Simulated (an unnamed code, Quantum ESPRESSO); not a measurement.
# Band offsets of the GaP/ZnS(110) superlattice, 5 + 5 layers, a = 5.37 Å, part 3 of 7

Aim: valence and conduction offsets of the GaP/ZnS(110) superlattice, 5 + 5 layers, a = 5.37 Å from the line-up of mean potentials.

Quantum ESPRESSO 7.5; plane-wave DFT, LDA, GBRV ultrasoft pseudopotentials; cross-check by the unnamed code with PAW datasets.

So far. Step 3 (Self-consistent run of bulk GaP): The run needed 9 iterations to bring the estimated error under 1e-07 Ry. Step 6 (Macroscopic average of bulk GaP): In a crystal the running mean should be flat; that of average.x keeps a ripple of 0.26 eV. The line-up therefore uses an exact Fourier window on the same potential.

### 7. Ground state of bulk ZnS

System of this step: ZnS, zinc blende at a = 5.37 Å. Symmetry: F-43m, No. 216, cubic system. The conventional cell has a = 5.370 Å, b = 5.370 Å, c = 5.370 Å, α = 90.00°, β = 90.00°, γ = 90.00°. Nearest to Zn lie 4 S at 2.33 Å. Nearest to S lie 4 Zn at 2.33 Å. Farther neighbours and most contacts between anions are not listed.

b.in

```
&control
  prefix = 'b'
  outdir = './out'
  pseudo_dir = './pseudo'
  calculation = 'scf'
  tprnfor = .true.
/
&system
  ibrav = 0
  nat = 4
  ntyp = 2
  ecutwfc = 40
  ecutrho = 200
  occupations = 'smearing'
  smearing = 'fd'
  degauss = 0.002
/
&electrons
  conv_thr = 1e-07
  mixing_beta = 0.5
  electron_maxstep = 120
/
ATOMIC_SPECIES
  Zn  65.3800  zn_lda_v1.uspp.F.UPF
  S   32.0600  s_lda_v1.4.uspp.F.UPF
CELL_PARAMETERS angstrom
  5.37000000000000 0.00000000000000 0.00000000000000
  0.00000000000000 3.79716341497176 0.00000000000000
  0.00000000000000 0.00000000000000 3.79716341497176
ATOMIC_POSITIONS crystal
  Zn  0.000000000000 0.000000000000 0.000000000000
  S   0.250000000000 0.500000000000 0.000000000000
  Zn  0.500000000000 0.500000000000 0.500000000000
  S   0.750000000000 0.000000000000 0.500000000000
K_POINTS automatic
  6 8 8 0 0 0
```

Launch:

```bash
$ OMP_NUM_THREADS=1 mpirun -n 4 pw.x -nk 4 -in b.in > b.out
```

The log of the run:

```text
[banner, memory and clock lines left out]
Program PWSCF v.7.5 starts

          URL

     Found identity + ( -0.5000 -0.5000 -0.5000) symmetry
     This is a supercell, fractional translations are disabled
     Message from routine setup:
     using ibrav=0 with symmetry is DISCOURAGED, use correct ibrav instead

     G-vector sticks info

     bravais-lattice index     =            0
     lattice parameter (alat)  =      10.1478  a.u.
     unit-cell volume          =     522.5038 (a.u.)^3
     number of atoms/cell      =            4
     number of atomic types    =            2
     number of electrons       =        52.00
     number of Kohn-Sham states=           31
     kinetic-energy cutoff     =      40.0000  Ry
     charge density cutoff     =     200.0000  Ry
     scf convergence threshold =      1.0E-07
     mixing beta               =       0.5000
     number of iterations used =            8  plain     mixing
     Exchange-correlation=  SLA  PZ   NOGX NOGC
                           (   1   1   0   0   0   0   0)

     celldm(1)=  10.147829  celldm(2)=   0.000000  celldm(3)=   0.000000
     celldm(4)=   0.000000  celldm(5)=   0.000000  celldm(6)=   0.000000

     crystal axes: (cart. coord. in units of alat)
               a(1) = (   1.000000   0.000000   0.000000 )
               a(2) = (   0.000000   0.707107   0.000000 )
               a(3) = (   0.000000   0.000000   0.707107 )

     reciprocal axes: (cart. coord. in units 2 pi/alat)
               b(1) = (  1.000000  0.000000  0.000000 )
               b(2) = (  0.000000  1.414214  0.000000 )
               b(3) = (  0.000000  0.000000  1.414214 )

     PseudoPot. # 1 for Zn read from file:
     ./pseudo/zn_lda_v1.uspp.F.UPF
     Pseudo is Ultrasoft, Zval = 20.0
     Generated by new atomic code, or converted to UPF format
     Using radial grid of  943 points,  6 beta functions with:
                l(1) =   0
                l(2) =   0
                l(3) =   1
                l(4) =   1
                l(5) =   2
                l(6) =   2
     Q(r) pseudized with  8 coefficients,  rinner =    1.100   1.100   1.100
                                                       1.100   1.100

     PseudoPot. # 2 for S  read from file:
     ./pseudo/s_lda_v1.4.uspp.F.UPF
     Pseudo is Ultrasoft + core correction, Zval =  6.0
     Generated by new atomic code, or converted to UPF format
     Using radial grid of  907 points,  6 beta functions with:
                l(1) =   0
                l(2) =   0
                l(3) =   1
                l(4) =   1
                l(5) =   2
                l(6) =   2
     Q(r) pseudized with  8 coefficients,  rinner =    1.300   1.300   1.300
                                                       1.300   1.300

     atomic species   valence    mass     pseudopotential
     Zn               20.00    65.38000     Zn( 1.00)
     S                 6.00    32.06000     S ( 1.00)

      8 Sym. Ops. (no inversion) found

   Cartesian axes

     site n.     atom                  positions (alat units)
         1        Zn     tau(   1) = (   0.0000000   0.0000000   0.0000000  )
         2        S      tau(   2) = (   0.2500000   0.3535534   0.0000000  )
         3        Zn     tau(   3) = (   0.5000000   0.3535534   0.3535534  )
         4        S      tau(   4) = (   0.7500000   0.0000000   0.3535534  )

     number of k points=    60  Fermi-Dirac smearing, width (Ry)=  0.0020
                       cart. coord. in units 2pi/alat
        k(    1) = (   0.0000000   0.0000000   0.0000000), wk =   0.0052083
        k(    2) = (   0.0000000   0.0000000   0.1767767), wk =   0.0208333
        k(    3) = (   0.0000000   0.0000000   0.3535534), wk =   0.0208333
        k(    4) = (   0.0000000   0.0000000   0.5303301), wk =   0.0208333
        k(    5) = (   0.0000000   0.0000000  -0.7071068), wk =   0.0104167
        k(    6) = (   0.0000000   0.1767767   0.1767767), wk =   0.0208333
        k(    7) = (   0.0000000   0.1767767   0.3535534), wk =   0.0416667
        k(    8) = (   0.0000000   0.1767767   0.5303301), wk =   0.0416667
        k(    9) = (   0.0000000   0.1767767  -0.7071068), wk =   0.0208333
        k(   10) = (   0.0000000   0.3535534   0.3535534), wk =   0.0208333
        k(   11) = (   0.0000000   0.3535534   0.5303301), wk =   0.0416667
        k(   12) = (   0.0000000   0.3535534  -0.7071068), wk =   0.0208333
        k(   13) = (   0.0000000   0.5303301   0.5303301), wk =   0.0208333
        k(   14) = (   0.0000000   0.5303301  -0.7071068), wk =   0.0208333
        k(   15) = (   0.0000000  -0.7071068  -0.7071068), wk =   0.0052083
        k(   16) = (   0.1666667   0.0000000   0.0000000), wk =   0.0104167
        k(   17) = (   0.1666667   0.0000000   0.1767767), wk =   0.0416667
        k(   18) = (   0.1666667   0.0000000   0.3535534), wk =   0.0416667
        k(   19) = (   0.1666667   0.0000000   0.5303301), wk =   0.0416667
        k(   20) = (   0.1666667   0.0000000  -0.7071068), wk =   0.0208333
        k(   21) = (   0.1666667   0.1767767   0.1767767), wk =   0.0416667
        k(   22) = (   0.1666667   0.1767767   0.3535534), wk =   0.0833333
        k(   23) = (   0.1666667   0.1767767   0.5303301), wk =   0.0833333
        k(   24) = (   0.1666667   0.1767767  -0.7071068), wk =   0.0416667
        k(   25) = (   0.1666667   0.3535534   0.3535534), wk =   0.0416667
        k(   26) = (   0.1666667   0.3535534   0.5303301), wk =   0.0833333
        k(   27) = (   0.1666667   0.3535534  -0.7071068), wk =   0.0416667
        k(   28) = (   0.1666667   0.5303301   0.5303301), wk =   0.0416667
        k(   29) = (   0.1666667   0.5303301  -0.7071068), wk =   0.0416667
        k(   30) = (   0.1666667  -0.7071068  -0.7071068), wk =   0.0104167
        k(   31) = (   0.3333333   0.0000000   0.0000000), wk =   0.0104167
        k(   32) = (   0.3333333   0.0000000   0.1767767), wk =   0.0416667
        k(   33) = (   0.3333333   0.0000000   0.3535534), wk =   0.0416667
        k(   34) = (   0.3333333   0.0000000   0.5303301), wk =   0.0416667
        k(   35) = (   0.3333333   0.0000000  -0.7071068), wk =   0.0208333
        k(   36) = (   0.3333333   0.1767767   0.1767767), wk =   0.0416667
        k(   37) = (   0.3333333   0.1767767   0.3535534), wk =   0.0833333
        k(   38) = (   0.3333333   0.1767767   0.5303301), wk =   0.0833333
        k(   39) = (   0.3333333   0.1767767  -0.7071068), wk =   0.0416667
        k(   40) = (   0.3333333   0.3535534   0.3535534), wk =   0.0416667
        k(   41) = (   0.3333333   0.3535534   0.5303301), wk =   0.0833333
[...]
5.2479   5.3607  11.0936  11.3898  12.4741  13.0705  13.7123

          k = 0.3333 0.3536-0.7071 (  2234 PWs)   bands (ev):

  -117.4488-117.4477 -72.0817 -72.0817 -72.0817 -72.0806 -72.0806 -72.0806
    -5.3766  -5.3766   0.2880   0.2882   0.4012   0.4015   0.5691   0.5691
     0.7317   0.7323   0.9131   0.9132   1.8809   1.8810   4.2405   4.2406
     5.1554   5.1555  11.0386  11.0386  12.7515  12.7516  14.5682

          k = 0.3333 0.5303 0.5303 (  2237 PWs)   bands (ev):

  -117.4488-117.4477 -72.0817 -72.0817 -72.0817 -72.0806 -72.0806 -72.0806
    -5.3645  -5.2474   0.2779   0.2850   0.4038   0.4558   0.5323   0.6125
     0.7168   0.7296   0.8413   1.0511   1.9343   2.3680   3.4226   4.0155
     4.7745   4.9372  10.8935  11.7080  12.0063  12.9684  13.8778

          k = 0.3333 0.5303-0.7071 (  2234 PWs)   bands (ev):

  -117.4488-117.4477 -72.0817 -72.0817 -72.0817 -72.0806 -72.0806 -72.0806
    -5.2507  -5.2506   0.2781   0.2783   0.4555   0.4556   0.5747   0.5752
     0.7240   0.7245   1.0060   1.0061   2.0186   2.0188   3.7483   3.7483
     4.5911   4.5912  11.1545  11.1545  12.4045  12.4046  14.7547

          k = 0.3333-0.7071-0.7071 (  2252 PWs)   bands (ev):

  -117.4488-117.4477 -72.0817 -72.0817 -72.0817 -72.0806 -72.0806 -72.0806
    -5.1960  -5.1960   0.2734   0.2737   0.4857   0.4857   0.5757   0.5765
     0.7188   0.7193   1.0724   1.0724   1.9750   1.9751   3.9763   3.9763
     4.0159   4.0159  11.3759  11.3759  11.9589  11.9590  15.5946

          k =-0.5000 0.0000 0.0000 (  2236 PWs)   bands (ev):

  -117.4488-117.4477 -72.0817 -72.0817 -72.0817 -72.0806 -72.0805 -72.0805
    -5.9275  -5.9275   0.1293   0.1298   0.3368   0.3368   0.3377   0.3377
     0.6520   0.6526   0.7346   0.7356   4.0703   4.0705   5.4408   5.4408
     5.4410   5.4410  10.9904  10.9905  11.1786  11.1788  15.1320

          k =-0.5000 0.0000 0.1768 (  2232 PWs)   bands (ev):

  -117.4488-117.4477 -72.0817 -72.0817 -72.0817 -72.0806 -72.0806 -72.0805
    -5.8747  -5.8746   0.1654   0.1659   0.3323   0.3331   0.3382   0.3390
     0.6651   0.6657   0.7330   0.7339   3.6660   3.6661   5.4326   5.4326
     5.4944   5.4945  11.0253  11.0255  11.7235  11.7236  14.2161

          k =-0.5000 0.0000 0.3536 (  2210 PWs)   bands (ev):

  -117.4488-117.4477 -72.0817 -72.0817 -72.0817 -72.0806 -72.0806 -72.0805
    -5.7410  -5.7410   0.2555   0.2560   0.3210   0.3218   0.3736   0.3743
     0.6961   0.6967   0.7296   0.7305   2.7425   2.7426   5.5435   5.5436
     5.6288   5.6290  10.6716  10.6718  12.8445  12.8447  14.1366

          k =-0.5000 0.0000 0.5303 (  2240 PWs)   bands (ev):

  -117.4488-117.4477 -72.0817 -72.0817 -72.0817 -72.0806 -72.0806 -72.0805
    -5.5975  -5.5975   0.2973   0.2977   0.3092   0.3098   0.5782   0.5785
     0.7273   0.7280   0.7302   0.7306   1.8070   1.8071   5.7344   5.7344
     5.7716   5.7717  10.1214  10.1215  13.2897  13.2898  13.7042

          k =-0.5000 0.0000-0.7071 (  2208 PWs)   bands (ev):

  -117.4488-117.4477 -72.0817 -72.0817 -72.0817 -72.0806 -72.0806 -72.0805
    -5.5347  -5.5347   0.3042   0.3043   0.3047   0.3048   0.7265   0.7266
     0.7272   0.7273   0.9055   0.9058   1.2278   1.2279   5.8336   5.8336
     5.8336   5.8337   9.8589   9.8590  13.4856  13.4856  13.4857

          k =-0.5000 0.1768 0.1768 (  2230 PWs)   bands (ev):

  -117.4488-117.4477 -72.0817 -72.0817 -72.0817 -72.0806 -72.0806 -72.0805
    -5.8226  -5.8226   0.2030   0.2035   0.3215   0.3219   0.3491   0.3496
     0.6706   0.6713   0.7349   0.7358   3.4797   3.4797   4.9407   4.9408
     5.7921   5.7921  11.3904  11.3905  11.9334  11.9335  13.7352

          k =-0.5000 0.1768 0.3536 (  2226 PWs)   bands (ev):

  -117.4488-117.4477 -72.0817 -72.0817 -72.0817 -72.0806 -72.0806 -72.0805
    -5.6910  -5.6910   0.2888   0.2893   0.3171   0.3176   0.3885   0.3891
     0.6843   0.6851   0.7424   0.7430   2.7640   2.7640   4.8069   4.8069
     5.8884   5.8884  11.1187  11.1188  12.9384  12.9384  13.7376

          k =-0.5000 0.1768 0.5303 (  2246 PWs)   bands (ev):

  -117.4488-117.4477 -72.0817 -72.0817 -72.0817 -72.0806 -72.0806 -72.0805
    -5.5499  -5.5499   0.3058   0.3061   0.3252   0.3254   0.5790   0.5793
     0.7039   0.7048   0.7688   0.7690   1.8845   1.8846   5.0437   5.0438
     5.8130   5.8130  10.6500  10.6500  13.0754  13.0755  13.8843

          k =-0.5000 0.1768-0.7071 (  2248 PWs)   bands (ev):

  -117.4488-117.4477 -72.0817 -72.0817 -72.0817 -72.0806 -72.0806 -72.0805
    -5.4883  -5.4883   0.3061   0.3066   0.3269   0.3273   0.6766   0.6771
     0.7234   0.7242   0.9378   0.9381   1.3517   1.3518   5.2629   5.2631
     5.6742   5.6743  10.4583  10.4584  13.0071  13.0072  13.8513

          k =-0.5000 0.3536 0.3536 (  2234 PWs)   bands (ev):

  -117.4488-117.4477 -72.0817 -72.0817 -72.0817 -72.0806 -72.0806 -72.0805
    -5.5650  -5.5650   0.3105   0.3108   0.3489   0.3490   0.4635   0.4636
     0.6785   0.6794   0.7598   0.7601   2.6362   2.6362   4.0941   4.0941
     5.7928   5.7928  11.4429  11.4430  13.2354  13.2355  13.8397

          k =-0.5000 0.3536 0.5303 (  2234 PWs)   bands (ev):

  -117.4488-117.4477 -72.0817 -72.0817 -72.0817 -72.0806 -72.0806 -72.0805
    -5.4303  -5.4303   0.3138   0.3142   0.3682   0.3685   0.5957   0.5959
     0.7009   0.7018   0.8227   0.8228   2.0646   2.0647   4.0869   4.0870
     5.4609   5.4610  11.4163  11.4164  12.8235  12.8235  14.2443

          k =-0.5000 0.3536-0.7071 (  2236 PWs)   bands (ev):

  -117.4488-117.4477 -72.0817 -72.0817 -72.0817 -72.0806 -72.0806 -72.0805
    -5.3717  -5.3717   0.3150   0.3153   0.3751   0.3754   0.6351   0.6353
     0.7079   0.7086   0.9807   0.9808   1.6571   1.6572   4.2754   4.2755
     5.2062   5.2063  11.4754  11.4755  12.4829  12.4829  14.4354

          k =-0.5000 0.5303 0.5303 (  2240 PWs)   bands (ev):

  -117.4488-117.4477 -72.0817 -72.0817 -72.0817 -72.0806 -72.0806 -72.0805
    -5.3032  -5.3032   0.3207   0.3208   0.4074   0.4077   0.6260   0.6260
     0.6894   0.6901   0.9448   0.9448   2.0868   2.0869   3.5963   3.5963
     4.9000   4.9000  11.7999  11.7999  12.9079  12.9079  13.8718

          k =-0.5000 0.5303-0.7071 (  2228 PWs)   bands (ev):

  -117.4488-117.4477 -72.0817 -72.0817 -72.0817 -72.0806 -72.0806 -72.0805
    -5.2480  -5.2480   0.3205   0.3205   0.4310   0.4312   0.6435   0.6437
     0.6693   0.6700   1.0578   1.0578   1.9319   1.9321   3.6677   3.6677
     4.5252   4.5252  12.0776  12.0776  12.5981  12.5982  14.1042

          k =-0.5000-0.7071-0.7071 (  2248 PWs)   bands (ev):

  -117.4488-117.4477 -72.0817 -72.0817 -72.0817 -72.0806 -72.0806 -72.0805
    -5.1944  -5.1944   0.3185   0.3188   0.4725   0.4725   0.6342   0.6351
     0.6549   0.6552   1.1225   1.1225   1.9655   1.9658   3.8405   3.8405
     3.8927   3.8928  12.2576  12.2577  12.7099  12.7100  14.4373

     the Fermi energy is     7.7704 ev

!    total energy              =    -970.89952007 Ry
     estimated scf accuracy    <       0.00000005 Ry
     smearing contrib. (-TS)   =      -0.00000000 Ry
     internal energy E=F+TS    =    -970.89952007 Ry

     The total energy is F=E-TS. E is the sum of the following terms:
     one-electron contribution =    -904.70589015 Ry
     hartree contribution      =     465.69108085 Ry
     xc contribution           =     -99.97667708 Ry
     ewald contribution        =    -431.90803369 Ry

     convergence has been achieved in   7 iterations

     Forces acting on atoms (cartesian axes, Ry/au):

     atom    1 type  1   force =     0.00000000    0.00000000    0.00000000
     atom    2 type  2   force =    -0.00000356    0.00000000    0.00000000
     atom    3 type  1   force =     0.00000000    0.00000000    0.00000000
     atom    4 type  2   force =     0.00000356    0.00000000    0.00000000

     Total force =     0.000005     Total SCF correction =     0.000116
     SCF correction compared to forces is large: reduce conv_thr to get better values

     XML data file, charge density, pseudopotentials, collected wavefunctions

```

Numbers from this step:

- free energy: -13209.7609 eV
- Fermi energy: 7.770 eV

[end of part 3 of 7]

[Logs are printed without paths, hosts, clocks, repeated set-up lines and the standing remarks that a program may print on its own settings, such as how far it seeks lower states.]

[Hosts, paths, dates, database ids (printed as entryN), source tags and the programs' standing remarks are cut or masked in the printed files.]

[Maps of the electrostatic potential energy from the unnamed code leave out the sawtooth potential of an applied field or a dipole correction, so their vacuum need not be flat; planar profiles and work functions include it.]
